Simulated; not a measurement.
Computed results, one entry a study.

## 4-layer 2H-WTe2 (2H stacking) in a perpendicular field

The cell holds 12 atoms: 8 Te and 4 W. Its edges and angles: a = 3.503 Å, b = 3.503 Å, c = 42.256 Å, α = 90.0°, β = 90.0°, γ = 120.0°. Regions: layer 1: 2H-WTe2, 3 atoms (2 Te and 1 W); layer 2: 2H-WTe2, 3 atoms (2 Te and 1 W); layer 3: 2H-WTe2, 3 atoms (2 Te and 1 W); layer 4: 2H-WTe2, 3 atoms (2 Te and 1 W). Vacuum lies along c.

```xyz
12
Lattice="3.5026 0.0000 0.0000 -1.7513 3.0334 0.0000 0.0000 0.0000 42.2562" Properties=species:S:1:pos:R:3
Te    0.0000    2.0223    9.0000
W     0.0000    0.0000   10.8251
Te    0.0000    2.0223   12.6517
Te    0.0000    0.0000   15.8693
W     0.0000    2.0223   17.6938
Te    0.0000    0.0000   19.5183
Te    0.0000    2.0223   22.7379
W     0.0000    0.0000   24.5625
Te    0.0000    2.0223   26.3870
Te    0.0000    0.0000   29.6045
W     0.0000    2.0223   31.4311
Te    0.0000    0.0000   33.2562
```

| Quantity | Value |
| --- | --- |
| method | plane-wave DFT, PBE-D3(BJ), built-in PAW (set soft_1); PAW set soft_1 (and 1 further level or step) |
| program | unnamed code |
| settings of one run | cutoff 420 eV, 18×18×1 k-mesh, Fermi-Dirac occupations, smearing width 0.02585 eV, 4 layers, stack 4-layer 2H-WTe2 (2H stacking), PAW set soft 1 |
| cost | 6 runs, 12 min in all on 4 threads of Intel Xeon Platinum 8375C at 2.90GHz (Ice Lake), shared host (the runs of this entry) |
| notes | The program’s warnings: xc potential rough in thin density. Semilocal functionals give gaps that are too small, and excitons are not included. Spin-orbit coupling is left out, which matters for the bands of elements this heavy. |
| gap without field | 0.809 eV |
| ionisation energy, upper face | 4.53 eV |
| electron affinity, upper face | 3.72 eV |
| equivalent conductor thickness, atoms held | 25.2 Å |

The induced dipole equals that of a perfect conductor 25.19 Å thick, while the outer atoms lie 24.26 Å apart; an out-of-plane ε follows only once a thickness t is chosen, by 1 − 1/ε = 25.19 Å / t. The gap goes from 0.81 eV to 0.54 eV at 0.3 V/Å.

[Logs are printed without paths, hosts, clocks, repeated set-up lines and the standing remarks that a program may print on its own settings, such as how far it seeks lower states.]

[Hosts, paths, dates, database ids (printed as entryN), source tags and the programs' standing remarks are cut or masked in the printed files.]

[Maps of the electrostatic potential energy from the program leave out the sawtooth potential of an applied field or a dipole correction, so their vacuum need not be flat; planar profiles and work functions include it.]
